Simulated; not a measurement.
# Electron scattering at the Σ5 (310) boundary in bcc Nb with Mn (substitutional), part 2 of 2

Aim: the relaxed structure and the specific resistance of the Σ5 (310) boundary in bcc Nb with Mn (substitutional).

unnamed code; plane-wave DFT, PBE, PAW files; relaxation of a bicrystal slab with its lowest layers held; PAW set soft_1 (the session's first sound run).

So far. Step 2 (Relaxing the bicrystal): The largest force component on a free atom ends at 0.019 eV/Å, under the tolerance of 0.03, after 19 steps.

## Step 3: Transmission across the boundary

Bulk layers of each grain are laid under and over the relaxed boundary, and a lead is named in the middle of each, away from the free faces. The mesh across the current, 20×20, is finer than the density's, because channels open and close sharply across the zone. Energies from -0.1 to 0.1 eV in steps of 0.05 eV are too few for the program's thermal sum, so it prints no conductance; for a metal the transmission near the Fermi level serves, at a fraction of the cost.

This step: plane-wave DFT, PBE, PAW files; ballistic transport by layer matching (Landauer), zero bias; boundary relaxed in a short slab, bulk layers laid on; PAW set soft_1.

System of this step: Σ5 (310) boundary in bcc Nb with Mn (substitutional). The cell holds 42 atoms: 41 Nb and 1 Mn. Its edges and angles: a = 5.483 Å, b = 3.306 Å, c = 50.614 Å, α = 90.0°, β = 90.0°, γ = 72.5°. It derives from Nb. Regions: lower grain, 17 atoms (17 Nb); boundary, 12 atoms (11 Nb and 1 Mn); upper grain, 13 atoms (13 Nb). Vacuum lies along c.

File input.yaml:

```yaml
crystal:
  lattice:
    - [5.4828782722, 0.0, 0.0]
    - [0.9968869586, 3.1524333588, 0.0]
    - [0.0, 0.0, 50.6144416968]
  atoms:
    - { symbol: Nb, position: [-9.1999999998, -6.8999999998, 0.0790288279] }
    - { symbol: Nb, position: [-8.7999999998, -6.5999999998, 0.0996858543] }
    - { symbol: Nb, position: [-8.3999999998, -6.2999999999, 0.1203428808] }
    - { symbol: Nb, position: [-7.9999999998, -5.9999999999, 0.1409999073] }
    - { symbol: Nb, position: [-7.5999999998, -5.6999999999, 0.1616569338] }
    - { symbol: Nb, position: [-7.1999999998, -5.3999999999, 0.1823139603] }
    - { symbol: Nb, position: [-6.7999999998, -5.0999999999, 0.2029709868] }
    - { symbol: Nb, position: [-6.3999999998, -4.7999999999, 0.2236280133] }
    - { symbol: Nb, position: [-5.9999999998, -4.4999999999, 0.2442850398] }
    - { symbol: Nb, position: [-5.5999999998, -4.1999999999, 0.2649420662] }
    - { symbol: Nb, position: [-5.1999999998, -3.9, 0.2855990927] }
    - { symbol: Nb, position: [-4.7999999998, -3.6, 0.3062561192] }
    - { symbol: Nb, position: [-4.3999999999, -3.3, 0.3269131457] }
    - { symbol: Nb, position: [-3.9999999999, -3.0, 0.3475701722] }
    - { symbol: Nb, position: [-3.5999999999, -2.7, 0.3682271987] }
    - { symbol: Nb, position: [-3.1999999999, -2.4, 0.3888842252] }
    - { symbol: Nb, position: [-2.7999999999, -2.1, 0.4095412517] }
    - { symbol: Nb, position: [0.6000000001, 0.1999999999, 0.4301982782] }
    - { symbol: Nb, position: [-0.0039486035, 0.5019743017, 0.4498745837] }
    - { symbol: Nb, position: [0.3857727796, 0.8071136102, 0.4717383621] }
    - { symbol: Nb, position: [0.8036848611, 0.0981575695, 0.4901506929] }
    - { symbol: Nb, position: [0.1650633536, 0.4174683232, 0.5193189148] }
    - { symbol: Nb, position: [0.6045376931, 0.6977311535, 0.5273604534] }
    - { symbol: Mn, position: [-0.1740906211, 0.0870453106, 0.5557177228] }
    - { symbol: Nb, position: [0.3784765204, 0.8107617398, 0.5715240386] }
    - { symbol: Nb, position: [-0.0257748123, 0.5128874061, 0.5897539915] }
    - { symbol: Nb, position: [0.5785890129, 0.2107054935, 0.6116906643] }
    - { symbol: Nb, position: [0.1810756906, 0.9094621547, 0.6317526075] }
    - { symbol: Nb, position: [-0.2189484407, 0.6094742204, 0.6524298278] }
    - { symbol: Nb, position: [-2.6189484407, -1.6905257796, 0.6730868543] }
    - { symbol: Nb, position: [-3.0189484407, -1.9905257796, 0.6937438808] }
    - { symbol: Nb, position: [-3.4189484407, -2.2905257796, 0.7144009073] }
    - { symbol: Nb, position: [-3.8189484407, -2.5905257796, 0.7350579338] }
    - { symbol: Nb, position: [-4.2189484407, -2.8905257796, 0.7557149602] }
    - { symbol: Nb, position: [-4.6189484407, -3.1905257796, 0.7763719867] }
    - { symbol: Nb, position: [-5.0189484407, -3.4905257796, 0.7970290132] }
    - { symbol: Nb, position: [-5.4189484406, -3.7905257795, 0.8176860397] }
    - { symbol: Nb, position: [-5.8189484406, -4.0905257795, 0.8383430662] }
    - { symbol: Nb, position: [-6.2189484406, -4.3905257795, 0.8590000927] }
    - { symbol: Nb, position: [-6.6189484406, -4.6905257795, 0.8796571192] }
    - { symbol: Nb, position: [-7.0189484406, -4.9905257795, 0.9003141457] }
    - { symbol: Nb, position: [-7.4189484406, -5.2905257795, 0.9209711721] }
kpoints:
  mp_grid: { grid: [8, 8, 1] }
hamiltonian:
  xc: pbe
  pseudopotentials: { kind: paw, paw: { folder: soft_1 } }
scf:
  occupations: { method: fermi_dirac, width: 0.1 }
output:
  transmission:
    leads: [[9, 10], [34, 35]]
    kmesh: [20, 20]
    e_range: [-0.1, 0.1]
    de: 0.05
  write_potential: true
  write_density: true
  volumetric_format: npy
  elf: true
```

The run is started by

```sh
> dft run input.yaml --threads 4 --pin off --max-ram 15360MiB --backend cpu --events-out ev --progress --plain --runs-dir out
```

Numbers of over 12 decimals in the logs are rounded to 6 here.

The log of the run:

```text
[...]
Crystal: 42 atoms, lattice volume = 874.841 Å³
Basis set: ecut = 420 eV, 17153 PW (Γ)
Bands: 329, of which v1, the nominal top of the filled ones, is band 274 counted from 1 (273 counted from 0)
Symmetry: 2 space group operations
[...]
k-points: 21 of 64 (time reversal used)
[...]
SCF iter   1: F=—  HF=-190570.908368 eV  |F-HF|=—  |Δ(HF+E_count)|=         —  Δρ=1.10e-1  dr2=1.78e3  ethr=3.10e-3  ⟨swp⟩=8.0  Hψ=26923  notcnv=0  defer=14
[...]
SCF iter  13: F=-190537.707655 eV  HF=-190537.707655 eV  |F-HF|=1.06e-8  |Δ(HF+E_count)|=   2.36e-8  Δρ=1.02e-6  dr2=1.99e-8  ethr=1.82e-11  ⟨swp⟩=20.7  Hψ=25930  notcnv=0
SCF 1 converged in 13 iterations: F = -190537.707655 eV  dr2 = 1.99e-8
[...]
transmission: 666 of 6660 steps passed
transmission: 1334 of 6660 steps passed
[...]
transmission: 6660 of 6660 steps passed
WARN: The output density's exchange-correlation potential varies sharply where the density is thin. Do not read a vacuum level from v_tot or v_xc, or from such a field of the output density. On a cell that repeats whose density bears no net charge and no dipole along the vacuum's axis use v_es (v_loc + v_h of the components); under efield.dipole_correction with no amplitude use v_es + v_field, which holds any externa [...]
SCF converged after 13 iterations
Free energy (F): -190537.707655 eV
[...]
Internal energy: -190535.820358 eV  (E = F + TS)
E sigma→0 (E₀):  -190536.764006 eV
Entropy (-TS):   -1.887297 eV (-44.936 meV/atom)
Fermi energy:    14.867211 eV
[...]
--- Band table (eV; the first three rows and the last of 21) ---
  k-point 0: bands = [... 270 lower, 15.1272, 15.1557, 15.1651, 15.1785, 15.1874, 15.1951, 15.2031, 15.2690, ... 51 higher]
  k-point 1: bands = [... 270 lower, 14.8861, 14.9033, 14.9157, 14.9576, 14.9847, 15.0071, 15.0231, 15.0570, ... 51 higher]
  k-point 2: bands = [... 270 lower, 14.5429, 14.5695, 14.5814, 14.5986, 14.6427, 14.6769, 14.7026, 14.7235, ... 51 higher]
  k-point 20: bands = [... 270 lower, 15.0401, 15.0618, 15.0901, 15.1265, 15.1384, 15.1792, 15.1984, 15.2561, ... 51 higher]
--- Transmission ---
  basis      : 157 plane waves across, 60 finite elements along
  points     : 111, standing for a mesh of 20 x 20
  energies   : 5 from -0.100000 to 0.100000 eV about the Fermi level, 0.050000 eV apart; the leads are filled to 0.000000 eV, and channels, transmission and decay are at 0.000000 eV
  crystal 0  : Nb2, at the sites [9, 10], period 2.0911 Å, over 18.82 Å; its Hamiltonian steps by up to 10.5 meV
    offset         : up to 0.0000 Å between an atom of the period and one for which it stands
    channels       : 4.187500e0 a spin
    conductance    : none, the energies end too early or step too widely for 300 K: set another output.transmission.e_range or a lower de, or, where they end at an eighth of basis.ecutwfc, a higher one
[...]
channels       : 4.187500e0 a spin
[...]
junction   : crystal 0 to crystal 1, 12.89 to 37.73 Å
    transmission   : 1.779214e0 a spin
[...]
```

The job ended after 22 min (4 threads of Arm Neoverse V1, shared host; peak memory 8.9 GiB).

Reading the cycles: dr2 is the Hartree energy of the density residual (eV), the measure of convergence; HF is the Harris–Foulkes estimate of the energy, which meets the free energy F at convergence.

This step gave:

- free energy: -190537.7077 eV
- energy at zero smearing: -190536.7640 eV
- Fermi energy: 14.87 eV
- cell area: 17.28 Å²
- transmission per spin nearest the Fermi level: 1.779
- open channels per spin nearest the Fermi level: 4.188
- open channels per spin, upper lead: 4.188
- step of the lead's potential: 10.5 meV
- step of the upper lead's potential: 11.6 meV

Per spin. Table of transmission, zone mean by energy, zero at the Fermi level:

| energy (eV) | transmission, zone mean |
| --- | --- |
| -0.1000 | 1.92 |
| -0.0500 | 1.86 |
| 0.0000 | 1.78 |
| 0.0500 | 1.72 |
| 0.1000 | 1.66 |

Per spin. Open channels, zone mean against energy, zero at the Fermi level:

| energy (eV) | lead | upper lead |
| --- | --- | --- |
| -0.1000 | 4.71 | 4.70 |
| -0.0500 | 4.48 | 4.49 |
| 0.0000 | 4.19 | 4.19 |
| 0.0500 | 4.00 | 4.00 |
| 0.1000 | 3.92 | 3.93 |

Transmission over k1 and k2. At 0.0000 eV from the Fermi level.

Ten even steps from '0' (0.24) to '9' (3.54):
```
44556655445544444455
44566654423545554532
34555543332455554233
33343333212555552123
10000110023444432001
22222324334444433423
21122455565445655542
32325567655555676552
77677677765567776776
99888888767678888889
76776777655677767767
32556765555567655232
22455565445655542211
23243344444334232222
11002344443200110000
33212555552123333433
33324555542333455554
42354555453244566654
45544444455445566554
54345554345434555434
```
Columns: k1 (b1) from -0.5 to 0.45; rows upwards: k2 (b2) from -0.5 to 0.45.

Open channels over k1 and k2. At 0.0000 eV from the Fermi level.

Values, 12 rows by 16 columns, each cell a mean:
```
4.00 4.40 5.00 5.00 5.00 4.84 4.24 3.68 4.16 4.00 4.60 5.00 4.92 4.36 3.76 4.08
3.48 4.76 5.12 5.04 4.76 4.04 3.20 3.04 3.44 4.48 4.84 4.84 4.96 3.68 3.08 3.00
2.60 3.32 3.44 3.76 2.72 2.40 2.04 3.24 4.16 4.72 4.84 4.20 4.64 3.12 2.16 2.40
2.00 2.00 2.00 2.00 2.88 3.68 4.04 3.80 5.32 5.00 5.24 5.08 3.80 4.04 3.44 2.16
3.28 2.96 3.68 4.48 4.88 5.36 5.12 4.80 5.16 4.92 4.92 5.00 5.64 5.08 5.08 4.04
6.00 6.08 6.08 6.00 5.56 5.00 4.16 4.00 4.88 4.24 4.00 4.80 5.92 5.76 6.36 5.80
4.76 5.00 5.60 5.12 5.80 4.76 4.40 4.88 4.88 4.40 5.00 5.56 5.12 5.44 4.60 4.36
2.24 2.96 4.40 4.64 4.84 5.24 5.24 5.00 5.40 4.60 4.84 4.52 3.56 2.52 2.28 2.04
2.00 2.00 2.12 3.32 3.76 4.64 5.00 4.52 4.24 2.88 2.40 2.16 2.12 2.36 2.00 2.48
3.00 3.00 3.00 3.80 5.36 4.64 4.64 5.04 3.48 3.00 3.00 3.64 4.52 5.24 5.24 4.52
3.72 3.32 3.56 4.12 5.00 5.00 4.52 4.04 3.36 3.44 3.92 4.80 5.00 5.00 5.00 4.36
4.08 4.24 4.36 4.92 5.00 5.00 4.40 4.00 4.32 4.00 4.60 5.00 5.00 5.00 4.64 4.08
```
Columns: k1 (b1) from -0.5 to 0.45; rows upwards: k2 (b2) from -0.5 to 0.45.

Valence density in the cb plane at fractional x = 0.800, with atoms of Nb and Mn within 0.2 Å of it. It is the smooth field of the valence electrons, not physical close to the nuclei.

Values in units of 1e0 e/Å³, 5 rows by 16 columns, each cell a mean:
```
1.1 0.3 0.3 0.3 0.4 1.7 0.6 0.3 1.2 0.9 0.3 0.3 0.3 0.9 0.6 0.3
4.5 0.9 0.3 0.5 0.3 0.2 0.3 0.5 0.3 0.3 0.7 0.3 0.3 3.7 2.4 0.2
3.8 0.7 0.3 0.4 0.3 0.3 0.3 0.4 0.3 0.3 0.6 0.3 0.3 3.1 1.9 0.2
0.5 0.3 0.3 0.3 0.5 2.9 0.9 0.3 3.0 2.1 0.3 0.3 0.2 0.5 0.4 0.4
0.2 0.2 0.4 0.3 0.8 4.8 1.5 0.3 9.0 6.1 0.3 0.3 0.2 0.2 0.2 0.5
```
Columns run along c (16.0 Å, from fractional 0.38 to 0.70 of the cell), rows up along b (3.3 Å). Atoms in or near the plane, at fractional coordinates: Nb at (0.39, 0.60), Nb at (0.49, 0.10), Mn at (0.56, 0.09), Nb at (0.65, 0.61).

ELF in the cb plane at fractional x = 0.800, with atoms of Nb and Mn within 0.2 Å of it. It is the smooth field of the valence electrons, not physical close to the nuclei.

Ten even steps from '0' (0.17) to '9' (0.73), each cell a mean:
```
00012101123314898312321332023211123200001111
88621321111221111121111100111101342158851122
86950442110023102321111233101221341287793144
52860341110024324421100244102321240395394144
98941332110022001321011222201211341289893133
56412321111211343122121100121111233135531221
00022101123315989413321453123211012310012101
32342001124217728602401797105310001442243102
21242001124217849602411697115310002431133102
```
Columns run along c (16.0 Å, from fractional 0.38 to 0.70 of the cell), rows up along b (3.3 Å). Atoms in or near the plane, at fractional coordinates: Nb at (0.39, 0.60), Nb at (0.49, 0.10), Mn at (0.56, 0.09), Nb at (0.65, 0.61).

Electrostatic potential energy in the cb plane at fractional x = 0.800, with atoms of Nb and Mn within 0.2 Å of it. With pseudopotentials it is smooth inside the atoms' cores, unlike the true potential.

Ten even steps from '0' (-55 eV) to '9' (16 eV), each cell a mean:
```
88899999999996424799998535899999999998889998
43589999999999878999999888998899999864368999
00269999888999999998889999987789999730037999
00158999888999999998889999987679999720026999
11369999988999999999889999998789999741137999
55689999999998667899999877999999999975578999
98999988999985213699997323799999999999899998
99999988999984000589995000599999899999999987
99999988999984001589996101599999999999999987
```
Columns run along c (16.0 Å, from fractional 0.38 to 0.70 of the cell; values clipped at the 3rd and 97th percentile), rows up along b (3.3 Å). Atoms in or near the plane, at fractional coordinates: Nb at (0.39, 0.60), Nb at (0.49, 0.10), Mn at (0.56, 0.09), Nb at (0.65, 0.61).

Over the solved energies the transmission per spin lies between 1.66 and 1.92, out of 4.26 channels of the lead on average (up to 4.71).

## Step 4: Specific resistance

This step: plane-wave DFT, PBE, PAW files; ballistic transport by layer matching (Landauer), zero bias; specific resistance of the boundary; PAW set soft_1.

Numbers from this step:

```yaml
area_resistance: 0.7243 fΩ m²
t_over_the_leads_mean_channel_count: 0.4196
```

Averaged over the energies near the Fermi level, 42.0 % of the channels pass, which makes 0.724 fΩ m².

By hand, with T and the leads' channels N averaged over the energies near the Fermi level: RA = A (h/2e²)(1/T − ½[1/N₁ + 1/N₂]) = 17.28×10⁻²⁰ m² × 12 906 Ω × (1/1.787 − ½[1/4.258 + 1/4.260]) = 0.724 fΩ m².

## Step 5: Outcome

```yaml
specific_resistance_of_the_boundary: 0.724 fΩ m²
share_of_channels_that_pass: 0.420
```

The boundary has a specific resistance of 0.72 fΩ m². The boundary reflects 58 % of the channels; 0.72 fΩ m² is 7.2×10⁻¹² Ω·cm². One Mn in 17.3 Å² of boundary is a high coverage. In the relaxation the upper grain slid sideways by about 1.2 Å, so the result belongs to the position that it found, not to the starting one. Each plane of this narrow cell holds one atom, so the solute fills a whole plane. One starting structure was relaxed; another shift or atom count at the boundary may lie lower. The runs have no spin polarisation, although Mn can order magnetically, which would change the channels.

[Logs are printed without paths, hosts, clocks, repeated set-up lines and the standing remarks that a program may print on its own settings, such as how far it seeks lower states.]

[Hosts, paths, dates, database ids (printed as entryN), source tags and the programs' standing remarks are cut or masked in the printed files.]
